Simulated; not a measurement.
# Lattice dynamics of SrHfO3 (model cell, started as cubic perovskite with Hf in the octahedra), part 2 of 2

Wanted: phonon frequencies of SrHfO3 (model cell, started as cubic perovskite with Hf in the octahedra) and what follows from them.

DFT PBEsol, scalar-relativistic, plane waves, PAW; PAW set soft_1.

So far. Step 3 (Tight relaxation): The forces vanish by symmetry and the pressure is -0.006 GPa, within the tolerances set. The cell now holds 13.85 Å³/atom. The relaxed cell has a = 4.106 Å (conventional setting).

The structure was built from a prototype and need not be the compound's stable phase.

## (4) Zone-centre response

The zone centre comes first: it holds the modes that light can see, as far as symmetry allows. The response to a homogeneous field gives the Born charges and the dielectric tensor.

input.yaml

```yaml
crystal:
  lattice:
    - [4.1062890954, 0.0, 0.0]
    - [0.0, 4.1062890954, 0.0]
    - [0.0, 0.0, 4.1062890954]
  atoms:
    - { symbol: Sr, position: [0.0, 0.0, 0.0] }
    - { symbol: Hf, position: [0.5, 0.5, 0.5] }
    - { symbol: O, position: [0.5, 0.5, 0.0] }
    - { symbol: O, position: [0.5, 0.0, 0.5] }
    - { symbol: O, position: [0.0, 0.5, 0.5] }
kpoints:
  mp_grid: { grid: [8, 8, 8] }
hamiltonian:
  xc: pbesol
  pseudopotentials: { kind: paw, paw: { folder: soft_1 }, xc_functional: pbe }
scf:
  occupations: { method: fixed }
output:
  eigenvalues: true
phonons:
  method: dfpt
  dielectric: true
  rigid_motions: translations
```

Started as:

```bash
$ dft run input.yaml --threads 4 --pin off --max-ram 16384MiB --backend cpu --events-out ev --progress --plain --runs-dir out
```

Numbers of over 12 decimals in the logs are rounded to 6 here.

What it wrote:

```text
[...]
Crystal: 5 atoms, lattice volume = 69.239 Å³
Basis set: ecut = 420 eV, 1357 PW (Γ), exchange–correlation on 60×60×60 points (8 copies of the dense FFT grid, shifted against one another)
Bands: 33, of which v1, the nominal top of the filled ones, is band 27 counted from 1 (26 counted from 0)
Symmetry: 48 space group operations
k-points: 170 of 512 (irreducible under 2 space group operations, time reversal used)
[...]
SCF iter   1: F=—  HF=-20784.020055 eV  |F-HF|=—  |Δ(HF+E_count)|=         —  Δρ=9.19e-2  dr2=4.77e0  ethr=3.10e-3  ⟨swp⟩=5.1  Hψ=21131  notcnv=0  defer=519
[...]
SCF iter  11: F=-20782.780490 eV  HF=-20782.780490 eV  |F-HF|=3.64e-12  |Δ(HF+E_count)|=  6.22e-10  Δρ=2.48e-7  dr2=3.00e-11  ethr=1.00e-12  ⟨swp⟩=15.6  Hψ=47123  notcnv=0
SCF 1 converged in 11 iterations: F = -20782.780490 eV  dr2 = 3.00e-11
[...]
DFPT response loops at Γ: preconditioner auto → none (the input reference at scf.mixing.eps_inf says where Resta's filter doesn't serve); β = 0.50; Broyden in place of MSR1
SCF converged after 11 iterations
Free energy (F): -20782.780490 eV
[...]
Internal energy: -20782.780490 eV  (E = F + TS)
E sigma→0 (E₀):  -20782.780490 eV
Fermi energy:    10.344954 eV
[...]
--- Band table (eV; the first three rows and the last of 170) ---
  k-point 0: bands = [... 23 lower, 9.3641, 10.1688, 10.1688, 10.1688, 14.0688, 14.0688, 14.0688, 14.9097, ... 2 higher]
  k-point 1: bands = [... 23 lower, 9.2506, 9.6536, 10.1139, 10.1139, 14.1370, 14.4582, 14.4582, 15.2568, ... 2 higher]
  k-point 2: bands = [... 23 lower, 8.8338, 9.0007, 10.0325, 10.0325, 14.3197, 15.3857, 15.3857, 15.9444, ... 2 higher]
  k-point 169: bands = [... 23 lower, 6.8127, 10.3450, 10.3450, 10.3450, 16.5495, 16.5495, 16.5495, 18.6045, ... 2 higher]
--- Phonons (Γ-DFPT): 4 representative perturbations + reference, on 170 of 512 k-points (Σ response iterations 15) ---
  k mesh reduced under 2 symmetry operations, with k and −k counted as one. Each operation leaves every solved perturbation unchanged. A smaller set is not considered because the run solves the response to a homogeneous field
  ASR residual: 8.450e-5 → 0.000e0 eV/Å²; symmetrization residual: 2.754e-5 eV/Å²
  ASR residual per site (eV/Å²): 3.74e-5 8.45e-5 5.65e-5 5.65e-5 5.65e-5
  Γ frequencies (cm⁻¹): -58.75 -58.75 -58.75 0.00 0.00 0.00 120.15 120.15 120.15 179.47 179.47 179.47 587.67 587.67 587.67
  ε∞ (high-frequency dielectric tensor):
        4.471603    -0.000000     0.000000
        0.000000     4.471603     0.000000
        0.000000     0.000000     4.471603
  softest optical mode at Γ: -58.75 cm⁻¹; the repairs (sum rule, projections) moved no ω² at Γ by more than (2.83 cm⁻¹)²
  Born effective charges Z* (e; rows j = field, columns β = displacement):
    site 0:
         2.58945    0.00000    0.00000
        -0.00000    2.58945    0.00000
         0.00000    0.00000    2.58945
    site 1:
         5.76729    0.00000    0.00000
         0.00000    5.76729    0.00000
         0.00000    0.00000    5.76729
    site 2:
        -1.85668    0.00000    0.00000
        -0.00000   -1.85668    0.00000
         0.00000    0.00000   -4.64338
    site 3:
        -1.85668    0.00000    0.00000
        -0.00000   -4.64338    0.00000
         0.00000    0.00000   -1.85668
    site 4:
        -4.64338    0.00000    0.00000
         0.00000   -1.85668    0.00000
         0.00000    0.00000   -1.85668
  Z* charge neutrality: 5.042e-5 e pre-enforcement
  k-mesh period / interband length: 32.9 Å / 1.59 Å = 20.67 at k = (0.0000, 0.0000, 0.0000), direct gap 3.900 eV — 14 or more, which is no proof of convergence
  optical modes at Γ without the LO–TO term, one row a degenerate level:
      ω (cm⁻¹)  modes    IR ((D/Å)²/amu)
        -58.75      3            39.8074
        120.15      3             0.0000
        179.47      3            36.2262
        587.67      3            65.2607
  optical modes at Γ + LO–TO along q̂ = [1.0000, 0.0000, 0.0000]:
      ω (cm⁻¹)  modes    IR ((D/Å)²/amu)
        -58.75      2            26.5383
        112.27      1             0.2536
        120.15      3             0.0000
        179.47      2            24.1508
        348.11      1             7.4916
        587.67      2            43.5071
        751.52      1            39.3529
  optical modes at Γ + LO–TO along q̂ = [0.0000, 1.0000, 0.0000]:
      ω (cm⁻¹)  modes    IR ((D/Å)²/amu)
        -58.75      2            26.5383
        112.27      1             0.2536
        120.15      3             0.0000
        179.47      2            24.1508
        348.11      1             7.4916
        587.67      2            43.5071
        751.52      1            39.3529
  optical modes at Γ + LO–TO along q̂ = [0.0000, 0.0000, 1.0000]:
      ω (cm⁻¹)  modes    IR ((D/Å)²/amu)
        -58.75      2            26.5383
        112.27      1             0.2536
        120.15      3             0.0000
        179.47      2            24.1508
        348.11      1             7.4916
        587.67      2            43.5071
        751.52      1            39.3529
```

Run time: 90 s. Hardware: 4 threads of Arm Neoverse V1, shared host; peak memory 1.7 GiB.

Numbers from this step:

```
sum-rule residual before enforcement                    : 8.45e-5 eV/Å²
miss of the charge sum rule                             : 5.04e-5 e
point group                                             : m-3m
highest optical mode at the zone centre (no LO-TO term) : 587.7 cm⁻¹
lowest optical zone-centre mode                         : -58.75 cm⁻¹
mean high-frequency dielectric constant                 : 4.472
largest Born charge (third of the trace)                : 5.767 e
top of the zone-centre spectrum with the field          : 751.5 cm⁻¹
```

Without the LO-TO term. Patterns of degenerate modes are one choice out of their space. Modes at Γ, with each element's share of the kinetic energy (negative means imaginary):

```tsv
mode	frequency (cm⁻¹)	symmetry	Sr %	Hf %	O %
1	-58.8	T1u	54	4	43
2	-58.8	T1u	54	4	43
3	-58.8	T1u	54	4	43
4	0.0	acoustic	28	57	15
5	0.0	acoustic	28	57	15
6	0.0	acoustic	28	57	15
7	120.2	T2u	0	0	100
8	120.2	T2u	0	0	100
9	120.2	T2u	0	0	100
10	179.5	T1u	18	38	44
11	179.5	T1u	18	38	44
12	179.5	T1u	18	38	44
13	587.7	T1u	0	2	98
14	587.7	T1u	0	2	98
15	587.7	T1u	0	2	98
```

Displacements in mode 2 (-58.8 cm⁻¹), the largest set to 1:
```
Sr1  0.00 -0.33  0.71
Hf2  0.00  0.06 -0.13
O3   0.00  0.47 -0.45
O4   0.00  0.21 -1.00
O5   0.00  0.47 -1.00
```

Displacements in mode 14 (587.7 cm⁻¹), the largest set to 1:
```
Sr1  0.00  0.00 -0.01
Hf2  0.00 -0.01 -0.04
O3   0.00 -0.07  1.00
O4   0.00  0.33 -0.22
O5   0.00 -0.07 -0.22
```

Optical modes at the zone centre, without and with the macroscopic field of the longitudinal modes; each column is sorted by frequency, so a row need not hold one and the same mode. Modes with and without the field, by row:

```tsv
rank among optical modes	no field (cm⁻¹)	q along (1, 0, 0) (cm⁻¹)
1	-58.8	-58.8
2	-58.8	-58.8
3	-58.8	112.3
4	120.2	120.2
5	120.2	120.2
6	120.2	120.2
7	179.5	179.5
8	179.5	179.5
9	179.5	348.1
10	587.7	587.7
11	587.7	587.7
12	587.7	751.5
```

Born charge (rows field, columns displacement) (e), principal values of the symmetric part by kind of site:

```tsv
atom	atoms with these values	low	middle	high	mean
Sr1	1	2.59	2.59	2.59	2.59
Hf2	1	5.77	5.77	5.77	5.77
O3	3	-4.64	-1.86	-1.86	-2.79
```

In full for Hf2:

```
5.77 0.00 0.00
0.00 5.77 0.00
0.00 0.00 5.77
```

High-frequency dielectric tensor:

```
4.47 0.00 0.00
0.00 4.47 0.00
0.00 0.00 4.47
```

Transverse modes; imaginary modes are left out. Infrared lines, with heights relative to the strongest:

```tsv
position (cm⁻¹)	label	relative intensity
120	T2u	0.0
180	T1u	56
588	T1u	100
```

Before it was imposed, the acoustic sum rule was missed by 8.5e-5 eV/Å² and the charge sum rule by 5.0e-5 e. Small misses are needed for a sound result but don't prove that mesh and cutoff are converged. The lowest optical mode is imaginary, 58.8i cm⁻¹, so the energy falls along it.

## (5) Phonons on a q mesh

Stability and thermal properties need the whole zone. Linear response on a 4×4×4 q mesh gives force constants as far as a supercell of that size would, and the tensors from the zone-centre run are typed in so that the long-range dipole term is interpolated apart.

input.yaml, the sections that differ from step 4:

```yaml
phonons:
  method: dfpt
  qmesh: [4, 4, 4]
  temperatures: { t_max: 1000, t_step: 50 }
  qpath:
    path:
      - [[0.0, 0.0, 0.0], [0.0, 0.5, 0.0], [0.5, 0.5, 0.0], [0.0, 0.0, 0.0], [0.5, 0.5, 0.5], [0.0, 0.5, 0.0]]
      - [[0.5, 0.5, 0.5], [0.5, 0.5, 0.0]]
    npoints: 10
  non_analytic_term:
    high_frequency_dielectric_tensor: [[4.4716, 0.0, 0.0], [0.0, 4.4716, 0.0], [0.0, 0.0, 4.4716]]
    born_effective_charges:
      - { species: Sr, tensor: [[2.5895, 0.0, 0.0], [0.0, 2.5895, 0.0], [0.0, 0.0, 2.5895]] }
      - { species: Hf, tensor: [[5.7673, 0.0, 0.0], [0.0, 5.7673, 0.0], [0.0, 0.0, 5.7673]] }
      - { species: O, tensor: [[-1.8567, 0.0, 0.0], [0.0, -1.8567, 0.0], [0.0, 0.0, -4.6434]] }
      - { species: O, tensor: [[-1.8567, 0.0, 0.0], [0.0, -4.6434, 0.0], [0.0, 0.0, -1.8567]] }
      - { species: O, tensor: [[-4.6434, 0.0, 0.0], [0.0, -1.8567, 0.0], [0.0, 0.0, -1.8567]] }
    source: "zone-centre run at this cell"
# crystal, kpoints, hamiltonian, scf, output: as in step 4
```

What it wrote:

```text
[...]
Crystal: 5 atoms, lattice volume = 69.239 Å³
Basis set: ecut = 420 eV, 1357 PW (Γ), exchange–correlation on 60×60×60 points (8 copies of the dense FFT grid, shifted against one another)
Bands: 33, of which v1, the nominal top of the filled ones, is band 27 counted from 1 (26 counted from 0)
Symmetry: 48 space group operations
k-points: 35 of 512
[...]
SCF iter   1: F=—  HF=-20784.020240 eV  |F-HF|=—  |Δ(HF+E_count)|=         —  Δρ=9.19e-2  dr2=4.77e0  ethr=3.10e-3  ⟨swp⟩=5.1  Hψ=4333  notcnv=0  defer=110
[...]
SCF iter  12: F=-20782.780490 eV  HF=-20782.780490 eV  |F-HF|=3.64e-12  |Δ(HF+E_count)|=  1.46e-11  Δρ=1.06e-7  dr2=4.90e-12  ethr=1.00e-12  ⟨swp⟩=15.6  Hψ=8012  notcnv=0
SCF 1 converged in 12 iterations: F = -20782.780490 eV  dr2 = 4.90e-12
[...]
NSCF: frozen V_eff on 35 k-points
[...]
DFPT response loops at q = (0, 0, 0) (fractional): preconditioner auto → none (the input reference at scf.mixing.eps_inf says where Resta's filter doesn't serve); β = 0.50; Broyden in place of MSR1
[...]
SCF converged after 12 iterations
Free energy (F): -20782.780490 eV
[...]
Internal energy: -20782.780490 eV  (E = F + TS)
E sigma→0 (E₀):  -20782.780490 eV
Fermi energy:    10.344958 eV
[...]
--- Band table (eV; the first three rows and the last of 35) ---
  k-point 0: bands = [... 23 lower, 9.3641, 10.1688, 10.1688, 10.1688, 14.0688, 14.0688, 14.0688, 14.9097, ... 2 higher]
  k-point 1: bands = [... 23 lower, 9.2506, 9.6536, 10.1139, 10.1139, 14.1370, 14.4582, 14.4582, 15.2568, ... 2 higher]
  k-point 2: bands = [... 23 lower, 8.8338, 9.0007, 10.0325, 10.0325, 14.3197, 15.3857, 15.3857, 15.9444, ... 2 higher]
  k-point 34: bands = [... 23 lower, 6.8127, 10.3450, 10.3450, 10.3450, 16.5495, 16.5495, 16.5495, 18.6045, ... 2 higher]
--- Phonons (Γ-DFPT): 4 representative perturbations + reference (Σ response iterations 12) ---
  ASR residual: 8.733e-5 → 0.000e0 eV/Å²; symmetrization residual: 2.212e-6 eV/Å²
  ASR residual per site (eV/Å²): 4.91e-5 2.75e-5 8.73e-5 8.73e-5 8.73e-5
[...]
--- Phonons (arbitrary-q DFPT): 10 irreducible q on the 4×4×4 mesh ---
  q = [0.0000, 0.0000, 0.0000] (star 1, of the zone-centre solve; hermiticity 2.43e-7, symmetrization 4.92e-12): -58.75 -58.75 -58.75 -0.00 -0.00 0.00 120.16 120.16 120.16 179.47 179.47 179.47 587.67 587.67 587.67
  q = [0.0000, 0.0000, 0.2500] (star 6, 9 solved perturbations in 1560 linear systems a pass and spin channel, the states on 200 of 512 k-point pairs; hermiticity 2.02e-7, symmetrization 2.00e-12): -14.23 -14.23 51.58 51.58 114.11 144.63 149.16 153.07 153.07 201.88 201.88 360.90 583.82 583.82 777.64
[...]
q = [0.0000, 0.2500, -0.5000] (star 12, 15 solved perturbations on 200 of 512 k-point pairs; hermiticity 9.44e-8, symmetrization 6.16e-14): -85.77 43.05 55.92 61.66 96.89 134.41 171.40 200.84 241.11 259.02 286.45 379.30 575.86 631.05 818.36
[...]
sum rule: each row above includes the acoustic sum rule's correction from the zone centre's row sums; it moved no ω² by more than (1.22 cm⁻¹)²
  mesh force constants: q→R imaginary residual 1.28e-18; ASR residual 8.733e-5 → 0.000e0 eV/Å²; symmetrization residual 1.776e-14 eV/Å²
  interpolated dispersion: 63 rows × 15 modes
  density of states and harmonic sums: on the 16×16×16 q-mesh, interpolated from the force constants of a 4×4×4 supercell (with the dipole–dipole term of supplied tensors)
  largest difference from the sums on the solved wave vectors: F 1.00e-1 eV, S 1.35e-4 and C_V 3.45e-5 eV/K
  zero-point energy: 0.239802 eV/cell   skipped modes (ω ≤ 0): 292, of them read as no rigid motion or as one in doubt: 289 (1.660e0 modes/cell left out, lowest -175.82 cm⁻¹)   left out of the sums: 1.11e-1 of the cell's modes: C_V's classical limit lies that fraction below 3 k_B per atom; for a crystal, a wire or a layer, F and S can be off by more, and a phonons.interpolated_qmesh denser along its periods is the remedy for the sampling
```

Run time: 18 min. Hardware: 4 threads; peak memory 2.9 GiB.

Numbers from this step:

| Property | Result |
| --- | --- |
| sum-rule residual before enforcement | 8.73e-5 eV/Å² |
| lowest frequency on the path | -175.8 cm⁻¹ |
| highest frequency on the path or at a solved wavevector | 866.0 cm⁻¹ |
| lowest mode on the q mesh (acoustic modes at Γ apart) | -175.8 cm⁻¹ |

Frequencies (cm⁻¹) solved at each irreducible wavevector; negative means imaginary. Frequencies by wavevector, by row:

```tsv
q in reciprocal lattice units	star	mode 1	mode 2	mode 3	mode 4	mode 13	mode 14	mode 15
0 0 0	1	-58.8	-58.8	-58.8	0	587.7	587.7	587.7
0 0 0.25	6	-14.2	-14.2	51.6	51.6	583.8	583.8	777.6
0 0 -0.5	3	46.2	46.2	64.8	64.8	579.6	579.6	798.2
0 0.25 0.25	12	-61	38.9	39.1	84.8	580	624.3	798.7
0 0.25 -0.5	12	-85.8	43	55.9	61.7	575.9	631	818.4
0 -0.5 -0.5	3	-163.6	-19.4	-19.4	64	571.8	649.8	838.4
0.25 0.25 0.25	8	-70.5	-39.1	-39.1	66.4	620.2	620.2	817.4
0.25 0.25 -0.5	12	-108.3	-67.7	-17.5	58	616	632.6	835.2
0.25 -0.5 -0.5	6	-169.7	-93.2	-93.2	67.4	618.5	645.1	852
-0.5 -0.5 -0.5	1	-175.8	-175.8	-175.8	68.3	640.4	640.4	866
```

Interpolated from a 4×4×4 q mesh, with the LO-TO term (at Γ the limit along the path; where Γ stands inside the path, tables give the limit on arrival). Phonon branches along the path, in cm⁻¹:

```tsv
point	branch 1	branch 2	branch 3	branch 4	branch 12	branch 13	branch 14	branch 15
Γ	-59	-59	0	0	348	588	588	752
halfway	-14	-14	52	52	361	584	584	778
X	46	46	65	65	372	580	580	798
halfway	-86	43	56	62	379	576	631	818
M	-164	-19	-19	64	387	572	650	838
halfway	-61	39	39	85	370	580	624	799
Γ	-59	-59	0	0	348	588	588	752
halfway	-70	-39	-39	66	371	620	620	817
R	-176	-176	-176	68	366	640	640	866
halfway	-108	-68	-18	58	375	616	633	835
X	46	46	65	65	372	580	580	798
jump to R	-176	-176	-176	68	366	640	640	866
halfway	-170	-93	-93	67	376	618	645	852
M	-164	-19	-19	64	387	572	650	838
```

The phonon density of states has structure finer than the step of the table below, so its rows give means over 50 cm⁻¹, whole bins alone (the curve runs from -175 to 865 cm⁻¹). Peaks (cm⁻¹: height): 65.0: 0.0836, 235.0: 0.0601, 375.0: 0.0644, 585.0: 0.0420, 835.0: 0.0164.

Tetrahedra on a 16×16×16 mesh, mean over bins of 10 cm-1. Interpolated from a 4×4×4 q mesh. Phonon density of states against wavenumber; means over each step:

```tsv
wavenumber (cm⁻¹)	phonon density of states (1/cm⁻¹/cell)
-150	0.00740
-100	0.00766
-50	0.0118
0	0.0121
50	0.0418
100	0.0339
150	0.0290
200	0.0274
250	0.0256
300	0.0166
350	0.0177
400	0.00878
450	0
500	0
550	0.00125
600	0.0261
650	0.0126
700	9.0e-6
750	0.00125
800	0.0107
```

The partial phonon density of states has structure finer than the step of the table below, so its rows give means over 25 cm⁻¹, whole bins alone (the curve runs from -183 to 901 cm⁻¹). Peaks (cm⁻¹: height): Hf 75.8: 0.0137, 109.9: 0.0157, 150.8: 0.0170, 232.7: 0.0199, 375.9: 0.00337; O -67.4: 0.0111, 157.6: 0.0158, 232.7: 0.0236, 375.9: 0.0366, 587.3: 0.0311, 635.0: 0.0265, 832.8: 0.0145; Sr -26.5: 0.0104, 62.2: 0.0432.

Phonopy on the run's constants, 13x13x13 mesh, Gaussian sigma 7.7 cm-1. Interpolated from a 4×4×4 q mesh. Table of partial phonon density of states by wavenumber; means over each step; values in 1/cm⁻¹/cell:

```tsv
wavenumber (cm⁻¹)	Hf	O	Sr
-150	3.9e-5	0.00801	2.1e-5
-125	1.1e-4	0.00899	1.3e-4
-100	1.0e-4	0.00526	1.8e-4
-75	1.5e-4	0.00831	0.00177
-50	2.0e-4	0.00606	0.00548
-25	2.0e-4	0.00317	0.00961
0	2.1e-4	0.00172	0.00614
25	9.3e-4	0.00335	0.0141
50	0.00463	0.00621	0.0322
75	0.0122	0.0120	0.0250
100	0.0133	0.0124	0.00943
125	0.0121	0.0111	0.00365
150	0.0156	0.0144	0.00113
175	0.0137	0.0129	0.00130
200	0.0120	0.0122	0.00173
225	0.0171	0.0191	0.00210
250	0.00660	0.0144	0.00153
275	0.00231	0.0113	0.00137
300	0.00264	0.0134	0.00146
325	8.9e-4	0.0110	7.6e-4
350	7.6e-4	0.0120	3.9e-4
375	0.00256	0.0282	4.4e-4
400	2.2e-4	0.00333	3.6e-5
425	0	1.7e-6	0
450	0	0	0
475	0	0	0
500	0	0	0
525	0	0	0
550	9.2e-6	4.5e-4	0
575	3.4e-4	0.0169	4.2e-6
600	3.9e-4	0.0255	6.7e-6
625	1.6e-4	0.0237	0
650	3.0e-5	0.0125	0
675	0	1.4e-4	0
700	0	0	0
725	4.0e-8	6.6e-6	0
750	4.9e-5	9.9e-4	1.0e-5
775	1.4e-4	0.00441	3.2e-5
800	1.7e-4	0.0110	4.8e-5
825	1.4e-4	0.0140	2.4e-5
850	5.2e-5	0.00804	2.6e-6
875	4.0e-6	9.0e-4	0
```

Symmetry leaves 10 wavevectors to solve. The lowest mode among them, the acoustic zeros apart, lies at q = (-0.5, -0.5, -0.5) and is imaginary, 175.8i cm⁻¹, so the energy falls along it.

## (6) Results

| Property | Result |
| --- | --- |
| space group after relaxation (within 0.01 Å) | Pm-3m |
| volume per atom | 13.8 Å³ |
| gap on the k-mesh | 3.72 eV |
| highest optical mode at the zone centre (no LO-TO term) | 588 cm⁻¹ |
| top of the zone-centre spectrum with the field | 752 cm⁻¹ |
| lowest optical zone-centre mode | -58.8 cm⁻¹ |
| mean high-frequency dielectric constant | 4.47 |
| largest Born charge (third of the trace) | 5.77 e |
| lowest mode on the q mesh (acoustic modes at Γ apart) | -176 cm⁻¹ |
| highest frequency on the path or at a solved wavevector | 866 cm⁻¹ |
| imaginary modes on the 4×4×4 q mesh | yes |

In words: Modes are clearly imaginary (beyond 10i cm⁻¹) at 9 of the 10 irreducible wavevectors, most at q = (-0.5, -0.5, -0.5) (175.8i cm⁻¹), so this structure is not a minimum of the energy. Without the field, the optical modes at Γ span -59 to 588 cm⁻¹ (negative means imaginary). The highest mode in this list at Γ, 587.7 cm⁻¹, is mostly motion of O (98 % of the kinetic energy). With the macroscopic field of the longitudinal modes the top of the zone-centre spectrum lies at 752 cm⁻¹, against 588 cm⁻¹ without it. Among the real modes, the strongest infrared line is at 588 cm⁻¹. Spin-orbit coupling is left out, which can matter for the heavy elements here. The PAW files were made for PBE and serve the other functionals too. The starting cell was built on a prototype and not taken from a measurement, so the phase need not exist. These are harmonic frequencies at zero temperature: anharmonic shifts, linewidths and thermal expansion are left out.

[Logs are printed without paths, hosts, clocks, repeated set-up lines and the standing remarks that a program may print on its own settings, such as how far it seeks lower states.]

[Hosts, paths, dates, database ids (printed as entryN), source tags and the programs' standing remarks are cut or masked in the printed files.]
